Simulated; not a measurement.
# How rock-salt LiH changes with atoms in the cell

Do the results settle as the cell grows, and how fast does the cost rise?

Computed with an electronic-structure code: Kohn-Sham DFT, PBE, PAW (set soft_2). Every run is a single point, with the atoms held where the recipe put them (cutoff of the plane-wave runs 420 eV, fixed occupations).

First member: rock-salt LiH (a = 4.083 Å), 2 x 2 x 2 conventional cells; ideal positions.

Last member: rock-salt LiH (a = 4.083 Å), 5 x 5 x 5 conventional cells; ideal positions.

The members:

```csv
atoms in the cell,reduced formula,atoms,valence electrons,k-mesh,basis,density (g/cm³)
64,LiH,64,128,1×1×1,plane waves,0.776
216,LiH,216,432,1×1×1,plane waves,0.776
512,LiH,512,1024,1×1×1,plane waves,0.776
1000,LiH,1000,2000,1×1×1,plane waves,0.776
```

The input of the first member, without its atom lines; other members have their own cell and atoms, and may differ in mesh, basis and outputs:

```yaml
crystal:
  lattice:
    - [8.166, 0.0, 0.0]
    - [0.0, 8.166, 0.0]
    - [0.0, 0.0, 8.166]
  atoms:
    [... 64 lines ...]
kpoints:
  mp_grid: { grid: [1, 1, 1] }
hamiltonian:
  xc: pbe
scf:
  occupations: { method: fixed }
output:
  forces: true
  stress: true
  populations: true
  dos:
    method: { smearing: { sigma: 0.08 } }
    de: 0.1
    projected: { site_lists: { H: [H], Li: [Li] } }
  eigenvalues: true
```

Results; charges are mean Löwdin charges in e:

```csv
atoms in the cell,energy less the largest cell's (meV/atom),pressure (GPa),r.m.s. force (eV/Å),gap (eV),q(H),q(Li)
64,58.3,0.201,0,2.96,-0.58,+0.61
216,9.2,-1.43,0,3.01,-0.57,+0.61
512,1.7,-1.74,0,3.02,-0.57,+0.62
1000,0.0,-1.82,0,3.02,-0.57,+0.62
```

The gap is that between the highest filled and lowest empty Kohn-Sham level on the run's k-points, and semilocal functionals tend to put gaps under measured ones. The projection misses up to 0.025 e an atom, so the charges add up to more than the cell's charge.

Bonds in each cell, which the recipe sets and DFT didn't move; cutoffs follow each cell's own g(r) within set bounds (mean length in Å, and neighbours of the second kind about the first):

```csv
atoms in the cell,H-Li length,H-Li count
64,2.041,6.00
216,2.042,6.00
512,2.041,6.00
1000,2.042,6.00
```

Cost on 1 × NVIDIA GB200 with 32 threads of Arm Neoverse V2, shared host:

```csv
atoms in the cell,atoms,basis,k-mesh,SCF cycles,time,host memory (GiB),planned on the GPU (GiB),Δ force from the first basis (meV/Å)
64,64,plane waves,1×1×1,7,1.5 s,1.1,3,-
64,64,support functions,1×1×1,8,1.6 s,1.0,1.2,0.02
216,216,plane waves,1×1×1,6,2 s,1.3,-,-
216,216,support functions,1×1×1,7,2.3 s,1.2,3.3,0.08
512,512,plane waves,1×1×1,6,4.3 s,1.6,14,-
512,512,support functions,1×1×1,7,3.4 s,1.6,6.8,0.022
512,512,"support functions, truncated",1×1×1,7,3.8 s,1.6,7.3,0.024
1000,1000,plane waves,1×1×1,6,13 s,3.4,41,-
1000,1000,support functions,1×1×1,8,6 s,2.3,11,0.022
1000,1000,"support functions, truncated",1×1×1,8,6 s,2.2,13,0.02
```

Times include the outputs that each run asked for, on hosts shared with other jobs.

**Reading.** The energy per atom of the smallest cell lies 58.3 meV above that of the largest; what changes from cell to cell is the k-sampling. The two largest cells differ by 1.7 meV/atom. The gap goes from 2.96 eV at 64 to 3.02 eV at 1000 atoms; some meshes are coarse and needn't hold the band edges. The pressure goes steadily from 0.2 GPa at 64 to -1.8 GPa at 1000 atoms. With plane waves the wall time grows about as the 1.2 power of the atom count between 216 and 1000 atoms. Runs this short hold fixed overheads, which flatten the slope. With support functions the wall time grows about as the 0.6 power of the atom count between 216 and 1000 atoms. Support functions take 0.48 to 1.1 times the wall time of plane waves (the times hold unlike extra outputs).

[Logs are printed without paths, hosts, clocks, repeated set-up lines and the standing remarks that a program may print on its own settings, such as how far it seeks lower states.]

[Hosts, paths, dates, database ids (printed as entryN), source tags and the programs' standing remarks are cut or masked in the printed files.]
